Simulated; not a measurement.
# Gaps and decay in RbMgF3/KZnF3 stacks, part 4 of 5

Wanted: band edges and complex bands along the stacking of RbMgF3/KZnF3. The crystals are RbMgF3 perovskite(001) and KZnF3 perovskite(001), on a common net of side 4.12 Å (+0.0 % and +0.0 % against typed lattice constants near PBE's). Layer spacings come from each crystal relaxed along the normal on that net, and the joins take the mean spacing. The stacks are then relaxed. The first steps treat the bulk crystals alone. LDA has lattice constants of its own, so the true strain differs.

LDA DFT, plane waves, PAW files (the session's first sound run).

So far, gap on the k-mesh (eV): step 3 (the bulk crystal and its band edges, crystal RbMgF3 perovskite(001)) 7.06; step 5 (the bulk crystal and its band edges, crystal KZnF3 perovskite(001)) 3.50.

The structure was built from a prototype and need not be the compound's stable phase.

### 8. Minibands and complex bands along the stacking, atomic layers of each crystal 8×4, k-mesh 6×6×2

This step: LDA DFT, plane waves, PAW files; complex bands by layer matching along the plane's normal.

The whole cell is now the period, so open channels are minibands and Im kz is the decay through the stack.

Input file input.yaml:

```yaml
crystal:
  lattice:
    - [4.12, 0.0, 0.0]
    - [0.0, 4.12, 0.0]
    - [0.0, 0.0, 23.3363102564]
  atoms:
    - { symbol: F, position: [0.5, 0.0, -0.001669557] }
    - { symbol: F, position: [0.0, 0.5, -0.001669557] }
    - { symbol: Mg, position: [0.5, 0.5, -0.0002422577] }
    - { symbol: F, position: [0.5, 0.5, 0.082954175] }
    - { symbol: Rb, position: [0.0, 0.0, 0.0822436438] }
    - { symbol: F, position: [0.5, 0.0, 0.1662756492] }
    - { symbol: F, position: [0.0, 0.5, 0.1662756492] }
    - { symbol: Mg, position: [0.5, 0.5, 0.1664158751] }
    - { symbol: F, position: [0.5, 0.5, 0.249913519] }
    - { symbol: Rb, position: [0.0, 0.0, 0.2498596355] }
    - { symbol: F, position: [0.5, 0.0, 0.3334771362] }
    - { symbol: F, position: [0.0, 0.5, 0.3334771362] }
    - { symbol: Mg, position: [0.5, 0.5, 0.3334318098] }
    - { symbol: F, position: [0.5, 0.5, 0.4169511491] }
    - { symbol: Rb, position: [0.0, 0.0, 0.4172034161] }
    - { symbol: F, position: [0.5, 0.0, 0.5007928151] }
    - { symbol: F, position: [0.0, 0.5, 0.5007928151] }
    - { symbol: Mg, position: [0.5, 0.5, 0.5003300058] }
    - { symbol: F, position: [0.5, 0.5, 0.5838598282] }
    - { symbol: Rb, position: [0.0, 0.0, 0.5859946587] }
    - { symbol: F, position: [0.5, 0.0, 0.6700601233] }
    - { symbol: F, position: [0.0, 0.5, 0.6700601233] }
    - { symbol: Zn, position: [0.5, 0.5, 0.6682113321] }
    - { symbol: F, position: [0.5, 0.5, 0.7516307165] }
    - { symbol: K, position: [0.0, 0.0, 0.7522570333] }
    - { symbol: F, position: [0.5, 0.0, 0.8345871506] }
    - { symbol: F, position: [0.0, 0.5, 0.8345871506] }
    - { symbol: Zn, position: [0.5, 0.5, 0.8348246309] }
    - { symbol: F, position: [0.5, 0.5, 0.9177581356] }
    - { symbol: K, position: [0.0, 0.0, 0.9156408198] }
kpoints:
  mp_grid: { grid: [6, 6, 2] }
scf:
  occupations: { method: fixed }
  max_iter: 120
hamiltonian:
  xc: lda
output:
  eigenvalues: true
  transmission:
    leads: [[0, 0]]
    kpoints: [[0.0, 0.0], [-0.5, -0.5]]
    e_range: [-1.5, 5.85]
    de: 0.1
```

Launch:

```
> dft run input.yaml --threads 8 --pin off --max-ram 20480MiB --backend cpu --events-out ev --progress --plain --runs-dir out
```

Numbers of over 12 decimals in the logs are rounded to 6 here.

What it wrote:

```text
[...]
Crystal: 30 atoms, lattice volume = 396.120 Å³
Basis set: ecut = 420 eV, 7733 PW (Γ)
Bands: 152, of which v1, the nominal top of the filled ones, is band 122 counted from 1 (121 counted from 0)
Symmetry: 8 space group operations
[...]
k-points: 20 of 72
[...]
SCF iter   1: F=—  HF=-44104.874737 eV  |F-HF|=—  |Δ(HF+E_count)|=         —  Δρ=2.02e-2  dr2=1.14e0  ethr=1.77e-3  ⟨swp⟩=4.8  Hψ=9918  notcnv=0  defer=551
[...]
SCF iter   9: F=-44104.519918 eV  HF=-44104.519918 eV  |F-HF|=2.59e-8  |Δ(HF+E_count)|=   2.72e-8  Δρ=3.82e-6  dr2=3.74e-8  ethr=4.10e-11  ⟨swp⟩=14.1  Hψ=17198  notcnv=0
SCF 1 converged in 9 iterations: F = -44104.519918 eV  dr2 = 3.74e-8
[...]
transmission: 38 of 76 steps passed
transmission: 76 of 76 steps passed
SCF converged after 9 iterations
Free energy (F): -44104.519918 eV
[...]
Internal energy: -44104.519918 eV  (E = F + TS)
E sigma→0 (E₀):  -44104.519918 eV
Fermi energy:    4.082056 eV
[...]
--- Band table (eV; the first three rows and the last of 20) ---
  k-point 0: bands = [... 118 lower, 2.5323, 2.5854, 2.5854, 2.5893, 8.4281, 9.6225, 10.0702, 10.9015, ... 26 higher]
  k-point 1: bands = [... 118 lower, 2.5399, 2.5657, 2.5828, 2.5828, 8.4308, 9.5697, 10.2336, 10.6588, ... 26 higher]
  k-point 2: bands = [... 118 lower, 2.5387, 2.5692, 2.7739, 3.0823, 8.8894, 9.9878, 10.5346, 11.2447, ... 26 higher]
  k-point 19: bands = [... 118 lower, 2.8496, 3.9767, 3.9906, 4.0820, 12.1189, 12.4238, 12.5503, 12.5503, ... 26 higher]
--- Transmission ---
  basis      : 145 plane waves across, 38 finite elements along
  points     : 2, as listed
  energies   : 74 from -1.500000 to 5.800000 eV about the Fermi level, 0.100000 eV apart; the leads are filled to 2.173020 eV, and channels, transmission and decay are at 2.200000 eV
  crystal 0  : F18Rb4Zn2K2Mg4, at the sites [0, 0], period 23.3363 Å: whole cells are its period
    offset         : up to 0.0000 Å between an atom of the period and one for which it stands
    channels       : 0.000000e0 a spin
    conductance    : none, the energies end too early or step too widely for 300 K: set another output.transmission.e_range or a lower de, or, where they end at an eighth of basis.ecutwfc, a higher one
    slowest decay  : 0.4704 /Å at (0.0000, 0.0000)
```

It took 36 s on 8 threads of Arm Neoverse V2, shared host; peak memory 2.7 GiB; 4.3 min of CPU time.

This step gave:

* decay constant at the filling level, zone centre: 0.4704 Å⁻¹
* decay constant at the filling level, slowest listed point: 0.4704 Å⁻¹

Lower lead, k parallel (0, 0); values up to 0.7723 1/Å, a degenerate pair printed once or twice; energies at which all values exceed this have no row. Table of Im kz of the slowest decaying states by energy, zero at the highest filled level on the SCF mesh:

| energy (eV) | decay 1 (Å⁻¹) | decay 2 (Å⁻¹) | decay 3 (Å⁻¹) | decay 4 (Å⁻¹) |
| --- | --- | --- | --- | --- |
| -1.50 | 0.0279 | 0.420 | 0.445 | 0.561 |
| -1.20 | 0.271 | 0.511 | 0.537 | 0.575 |
| -0.90 | 0.352 | 0.607 | 0.648 | 0.663 |
| -0.60 | 0.401 | 0.656 | 0.705 | 0.760 |
| -0.30 | 0.435 | 0.692 | 0.747 | - |
| 0.00 | 0.459 | 0.718 | - | - |
| 0.30 | 0.474 | 0.738 | - | - |
| 0.50 | 0.482 | 0.749 | - | - |
| 0.80 | 0.489 | 0.761 | - | - |
| 1.10 | 0.492 | 0.770 | - | - |
| 1.40 | 0.491 | - | - | - |
| 1.70 | 0.486 | - | - | - |
| 2.00 | 0.478 | - | - | - |
| 2.30 | 0.466 | - | - | - |
| 2.60 | 0.451 | 0.765 | - | - |
| 2.90 | 0.431 | 0.751 | 0.772 | - |
| 3.20 | 0.407 | 0.736 | 0.766 | - |
| 3.50 | 0.377 | 0.720 | 0.758 | - |
| 3.80 | 0.337 | 0.702 | 0.748 | - |
| 4.00 | 0.301 | 0.690 | 0.740 | - |
| 4.30 | 0.187 | 0.671 | 0.728 | - |
| 4.60 | 0.224 | 0.650 | 0.714 | - |
| 4.90 | 0.213 | 0.628 | 0.697 | - |
| 5.20 | 0.168 | 0.604 | 0.679 | - |
| 5.50 | 0.579 | 0.659 | - | - |
| 5.80 | 0.0794 | 0.551 | 0.636 | - |

Lower lead, k parallel (-0.5, -0.5); values up to 0.7723 1/Å, a degenerate pair printed once or twice; energies at which all values exceed this have no row. Table of Im kz of the slowest decaying states by energy, zero at the highest filled level on the SCF mesh:

| energy (eV) | decay 1 (Å⁻¹) | decay 2 (Å⁻¹) | decay 3 (Å⁻¹) | decay 4 (Å⁻¹) |
| --- | --- | --- | --- | --- |
| -1.50 | 0.409 | 0.412 | - | - |
| -1.20 | 0.188 | 0.363 | 0.514 | 0.706 |
| -0.90 | 0.369 | 0.491 | 0.588 | - |
| -0.60 | 0.467 | 0.534 | 0.647 | - |
| -0.30 | 0.535 | 0.543 | 0.698 | - |
| 0.00 | 0.546 | 0.587 | 0.742 | - |
| 0.30 | 0.627 | 0.640 | - | - |
| 0.50 | 0.649 | 0.675 | - | - |
| 0.80 | 0.677 | 0.716 | - | - |
| 1.10 | 0.699 | 0.747 | - | - |
| 1.40 | 0.716 | - | - | - |
| 1.70 | 0.730 | - | - | - |
| 2.00 | 0.739 | - | - | - |
| 2.30 | 0.746 | - | - | - |
| 2.60 | 0.749 | - | - | - |
| 2.90 | 0.749 | - | - | - |
| 3.20 | 0.747 | - | - | - |
| 3.50 | 0.743 | - | - | - |
| 3.80 | 0.736 | - | - | - |
| 4.00 | 0.730 | - | - | - |
| 4.30 | 0.719 | - | - | - |
| 4.60 | 0.706 | - | - | - |
| 4.90 | 0.690 | - | - | - |
| 5.20 | 0.671 | - | - | - |
| 5.50 | 0.651 | - | - | - |
| 5.80 | 0.627 | - | - | - |

At the listed wavevectors the last open channel is at -1.30 eV and the next at +5.50 eV on the grid, wider than the gap, since narrow bands can fall between grid energies. At +2.20 eV, the grid energy nearest the filling level (the middle of the gap on the SCF mesh), the slowest state at the listed wavevectors decays with κ = 0.470 Å⁻¹, its amplitude falling by e over 2.1 Å.

### 9. Relaxation, stack RbMgF3 2 / KZnF3 2, atomic layers of each crystal 2×2

This step: LDA DFT, plane waves, PAW files.

System of this step: RbMgF3 (2) / KZnF3 (2). The cell holds 10 atoms: 6 F, 1 Mg, 1 Rb, 1 Zn and 1 K. Cell: a = 4.120 Å, b = 4.120 Å, c = 7.772 Å, α = 90.0°, β = 90.0°, γ = 90.0°. Regions: 0: RbMgF3, 5 atoms (3 F, 1 Mg and 1 Rb); 1: KZnF3, 5 atoms (3 F, 1 Zn and 1 K). The structure's axis is c.

The stack is relaxed at a fixed cell, since the spacings at the joins were only estimated. The total length stays as laid.

Input file input.yaml:

```yaml
crystal:
  lattice:
    - [4.12, 0.0, 0.0]
    - [0.0, 4.12, 0.0]
    - [0.0, 0.0, 7.7715314905]
  atoms:
    - { symbol: F, position: [0.5, 0.0, 0.0] }
    - { symbol: F, position: [0.0, 0.5, 0.0] }
    - { symbol: Mg, position: [0.5, 0.5, 0.0] }
    - { symbol: F, position: [0.5, 0.5, 0.2506985684] }
    - { symbol: Rb, position: [0.0, 0.0, 0.2506985684] }
    - { symbol: F, position: [0.5, 0.0, 0.5006985684] }
    - { symbol: F, position: [0.0, 0.5, 0.5006985684] }
    - { symbol: Zn, position: [0.5, 0.5, 0.5006985684] }
    - { symbol: F, position: [0.5, 0.5, 0.75] }
    - { symbol: K, position: [0.0, 0.0, 0.75] }
kpoints:
  mp_grid: { grid: [6, 6, 4] }
scf:
  occupations: { method: fixed }
  max_iter: 120
hamiltonian:
  xc: lda
output:
  eigenvalues: false
  forces: true
relax:
  f_tol: 0.02
  max_steps: 40
```

What it wrote:

```text
[...]
Crystal: 10 atoms, lattice volume = 131.917 Å³
Basis set: ecut = 420 eV, 2561 PW (Γ)
Bands: 51, of which v1, the nominal top of the filled ones, is band 41 counted from 1 (40 counted from 0)
Symmetry: 8 space group operations
[...]
k-points: 30 of 144 (time reversal used)
[...]
SCF iter   1: F=—  HF=-14590.417842 eV  |F-HF|=—  |Δ(HF+E_count)|=         —  Δρ=2.02e-2  dr2=3.75e-1  ethr=1.77e-3  ⟨swp⟩=4.9  Hψ=5264  notcnv=0  defer=232
[...]
SCF iter   6: F=-14590.300769 eV  HF=-14590.300770 eV  |F-HF|=1.46e-6  |Δ(HF+E_count)|=   1.76e-5  Δρ=6.13e-5  dr2=5.94e-6  ethr=1.22e-8  ⟨swp⟩=4.0  Hψ=5259  notcnv=0
SCF 1 converged in 6 iterations: F = -14590.300769 eV  dr2 = 5.94e-6
[...]
relax step   1: F+E_penalty+E_count = -14590.30076854 eV  Δ(F+E_penalty+E_count) = +0.000e0 eV  max|allowed force component| = 3.094e-1 eV/Å  Δτ_max = 0.0000 Å  (6 SCF iters, dr2 threshold 1.00e-5 eV, accepted)
[...]
SCF iter   7: F=-14590.310191 eV  HF=-14590.310191 eV  |F-HF|=7.74e-8  |Δ(HF+E_count)|=   3.13e-6  Δρ=1.84e-5  dr2=2.93e-7  ethr=7.30e-9  ⟨swp⟩=4.0  Hψ=4896  notcnv=0
SCF 2 converged in 7 iterations: F = -14590.310191 eV  dr2 = 2.93e-7
relax step   2: F+E_penalty+E_count = -14590.31019083 eV  Δ(F+E_penalty+E_count) = -9.422e-3 eV  max|allowed force component| = 1.965e-1 eV/Å  Δτ_max = 0.0532 Å  (7 SCF iters, dr2 threshold 5.98e-6 eV, accepted)
SCF iter   1: F=—  HF=-14590.324789 eV  |F-HF|=—  |Δ(HF+E_count)|=         —  Δρ=2.82e-3  dr2=2.04e-2  ethr=1.59e-4  ⟨swp⟩=4.8  Hψ=3325  notcnv=0  defer=118
[...]
SCF iter   6: F=-14590.317340 eV  HF=-14590.317344 eV  |F-HF|=3.68e-6  |Δ(HF+E_count)|=   4.30e-7  Δρ=5.09e-5  dr2=2.01e-6  ethr=2.94e-9  ⟨swp⟩=4.0  Hψ=5096  notcnv=0
SCF 3 converged in 6 iterations: F = -14590.317340 eV  dr2 = 2.01e-6
relax step   3: F+E_penalty+E_count = -14590.31733982 eV  Δ(F+E_penalty+E_count) = -7.149e-3 eV  max|allowed force component| = 1.319e-1 eV/Å  Δτ_max = 0.0350 Å  (6 SCF iters, dr2 threshold 2.41e-6 eV, accepted)
[...]
relax step   4: F+E_penalty+E_count = -14590.31876620 eV  Δ(F+E_penalty+E_count) = -1.426e-3 eV  max|allowed force component| = 6.691e-2 eV/Å  Δτ_max = 0.0117 Å  (5 SCF iters, dr2 threshold 7.01e-6 eV, accepted)
[...]
relax step   5: F+E_penalty+E_count = -14590.31903341 eV  Δ(F+E_penalty+E_count) = -2.672e-4 eV  max|allowed force component| = 1.784e-3 eV/Å  Δτ_max = 0.0038 Å  (4 SCF iters, dr2 threshold 1.15e-6 eV, accepted)
[...]
SCF iter   3: F=-14590.319034 eV  HF=-14590.319034 eV  |F-HF|=3.48e-8  |Δ(HF+E_count)|=   9.92e-9  Δρ=5.54e-6  dr2=5.55e-8  ethr=1.22e-10  ⟨swp⟩=4.0  Hψ=5164  notcnv=0
SCF 6 converged in 3 iterations: F = -14590.319034 eV  dr2 = 5.55e-8
relax step   6: F+E_penalty+E_count = -14590.31903365 eV  Δ(F+E_penalty+E_count) = -2.392e-7 eV  max|allowed force component| = 1.858e-3 eV/Å  Δτ_max = 0.0000 Å  (3 SCF iters, accepted)
SCF converged after 3 iterations
Free energy (F): -14590.319034 eV
[...]
Internal energy: -14590.319034 eV  (E = F + TS)
E sigma→0 (E₀):  -14590.319034 eV
Fermi energy:    3.890751 eV
[...]
--- Forces (eV/Å), atoms counted from 1 ---
  atom   1  F      0.00000000     0.00000000     0.00059666
  atom   2  F     -0.00000000     0.00000000     0.00059666
  atom   3  Mg     0.00000000     0.00000000    -0.00135434
  atom   4  F      0.00000000     0.00000000     0.00188526
  atom   5  Rb    -0.00000000     0.00000000     0.00030143
  atom   6  F      0.00000000     0.00000000     0.00018518
  atom   7  F      0.00000000     0.00000000     0.00018518
  atom   8  Zn     0.00000000     0.00000000    -0.00057111
  atom   9  F     -0.00000000     0.00000000    -0.00049587
  atom  10  K     -0.00000000     0.00000000    -0.00105804
  max |Σ_I F_I| component: 2.71e-4 eV/Å
--- Relaxed structure (6 steps of the walk, 6 accepted, 0 SCFs on fresh bases) ---
  F+E_penalty+E_count = -14590.31903365 eV   max|allowed force component| = 1.858e-3 eV/Å
  atoms:
    - { symbol: F, position: [0.500000, 0.0, -0.00463196] }
    - { symbol: F, position: [0, 0.500000, -0.00463196] }
    - { symbol: Mg, position: [0.500000, 0.500000, -0.00193392] }
    - { symbol: F, position: [0.500000, 0.500000, 0.248209] }
    - { symbol: Rb, position: [0, 0.0, 0.252082] }
    - { symbol: F, position: [0.500000, 0.0, 0.505970] }
    - { symbol: F, position: [0, 0.500000, 0.505970] }
    - { symbol: Zn, position: [0.500000, 0.500000, 0.501900] }
    - { symbol: F, position: [0.500000, 0.500000, 0.751917] }
    - { symbol: K, position: [0, 0.0, 0.748644] }
[...]
```

It took 8.8 s on 8 threads; peak memory 0.63 GiB.

The steps of the relaxation:

| step | energy less that of the first step (eV) | largest force component (eV/Å) |
| --- | --- | --- |
| 1 | 0.0000 | 0.3094 |
| 2 | -0.0094 | 0.1965 |
| 3 | -0.0166 | 0.1319 |
| 4 | -0.0180 | 0.0669 |
| 5 | -0.0183 | 0.0018 |
| 6 | -0.0183 | 0.0019 |

Forces are held to the 8 operations that the run works with; a distortion that breaks them can't arise in this run.

The atoms that moved most (Å):

| atom | dx | dy | dz | length |
| --- | --- | --- | --- | --- |
| F7 | 0.000 | 0.000 | 0.041 | 0.041 |
| F6 | 0.000 | 0.000 | 0.041 | 0.041 |
| F1 | 0.000 | 0.000 | -0.036 | 0.036 |
| F2 | 0.000 | 0.000 | -0.036 | 0.036 |
| F4 | 0.000 | 0.000 | -0.019 | 0.019 |
| Mg3 | 0.000 | 0.000 | -0.015 | 0.015 |
| F9 | 0.000 | 0.000 | 0.015 | 0.015 |
| Rb5 | 0.000 | 0.000 | 0.011 | 0.011 |

This step gave:

```yaml
free_energy: -14590.3190 eV
fermi_energy: 3.891 eV
```

The largest force component on a free atom ends at 0.0019 eV/Å.

### 10. Band edges of the superlattice, atomic layers of each crystal 2×2, k-mesh 6×6×4

Another period, with its own band edges.

Input file input.yaml:

```yaml
crystal:
  lattice:
    - [4.12, 0.0, 0.0]
    - [0.0, 4.12, 0.0]
    - [0.0, 0.0, 7.7715314905]
  atoms:
    - { symbol: F, position: [0.5, 0.0, -0.0046319626] }
    - { symbol: F, position: [0.0, 0.5, -0.0046319626] }
    - { symbol: Mg, position: [0.5, 0.5, -0.001933916] }
    - { symbol: F, position: [0.5, 0.5, 0.2482090152] }
    - { symbol: Rb, position: [0.0, 0.0, 0.2520821759] }
    - { symbol: F, position: [0.5, 0.0, 0.5059695663] }
    - { symbol: F, position: [0.0, 0.5, 0.5059695663] }
    - { symbol: Zn, position: [0.5, 0.5, 0.5018995569] }
    - { symbol: F, position: [0.5, 0.5, 0.7519172984] }
    - { symbol: K, position: [0.0, 0.0, 0.7486435043] }
kpoints:
  mp_grid: { grid: [6, 6, 4] }
  band_path: { path: [VBM, CBM], npoints: 24 }
scf:
  occupations: { method: fixed }
  max_iter: 120
hamiltonian:
  xc: lda
output:
  eigenvalues: true
  write_potential: true
  write_density: true
  volumetric_format: npy
```

What it wrote:

```text
[...]
Crystal: 10 atoms, lattice volume = 131.917 Å³
Basis set: ecut = 420 eV, 2561 PW (Γ)
Bands: 51, of which v1, the nominal top of the filled ones, is band 41 counted from 1 (40 counted from 0)
Symmetry: 8 space group operations
[...]
k-points: 30 of 144 (time reversal used)
[...]
SCF iter   1: F=—  HF=-14590.435928 eV  |F-HF|=—  |Δ(HF+E_count)|=         —  Δρ=2.02e-2  dr2=3.74e-1  ethr=1.77e-3  ⟨swp⟩=4.9  Hψ=5242  notcnv=0  defer=229
[...]
SCF iter   8: F=-14590.319034 eV  HF=-14590.319034 eV  |F-HF|=3.06e-8  |Δ(HF+E_count)|=   4.26e-7  Δρ=9.63e-6  dr2=9.44e-8  ethr=1.22e-10  ⟨swp⟩=11.8  Hψ=7753  notcnv=0
SCF 1 converged in 8 iterations: F = -14590.319034 eV  dr2 = 9.44e-8
[...]
SCF converged after 8 iterations
Free energy (F): -14590.319034 eV
[...]
Internal energy: -14590.319034 eV  (E = F + TS)
E sigma→0 (E₀):  -14590.319034 eV
Fermi energy:    3.890996 eV
[...]
--- Band table (eV; the first three rows and the last of 30) ---
  k-point 0: bands = [... 37 lower, 2.2095, 2.4440, 2.4527, 2.4527, 8.5513, 11.7601, 12.2544, 12.5319, ... 6 higher]
  k-point 1: bands = [... 37 lower, 2.2042, 2.3732, 2.4518, 2.4518, 8.7925, 11.2018, 12.4950, 12.6858, ... 6 higher]
  k-point 2: bands = [... 37 lower, 2.2271, 2.3208, 2.4544, 2.4544, 9.1142, 10.7009, 12.8389, 12.9319, ... 6 higher]
  k-point 29: bands = [... 37 lower, 2.6050, 2.7424, 3.3491, 3.8910, 12.0847, 12.8332, 12.8911, 12.8911, ... 6 higher]
```

Run time: 14 s. Hardware: 8 threads; peak memory 0.69 GiB; 1.8 min of CPU time.

This step gave:

```
gap on the k-mesh   : 4.660 eV
gap on path         : 4.660 eV, by band count; negative where bands overlap
edge places on path : 0, 1.130 1/A along the path
```

Electronic bands along the path, in eV, zero at the Fermi level (highest filled level under fixed occupations); v1 is the highest filled band, c1 the lowest empty one:

| point | v4 | v3 | v2 | v1 | c1 | c2 |
| --- | --- | --- | --- | --- | --- | --- |
| VBM | -1.29 | -1.15 | -0.54 | 0.00 | 8.20 | 8.93 |
| halfway | -1.43 | -1.40 | -0.96 | -0.81 | 6.45 | 8.39 |
| CBM | -1.68 | -1.45 | -1.44 | -1.44 | 4.66 | 7.87 |

The searched edges give 4.66 eV, as on the mesh.

Between step 7 and this run (10 atoms and atomic layers of each crystal 2×2) the value for the gap on the k-mesh moves from 4.35 eV to 4.66 eV.

(Continued in part 5 of 5.)

[Logs are printed without paths, hosts, clocks, repeated set-up lines and the standing remarks that a program may print on its own settings, such as how far it seeks lower states.]

[Hosts, paths, dates, database ids (printed as entryN), source tags and the programs' standing remarks are cut or masked in the printed files.]
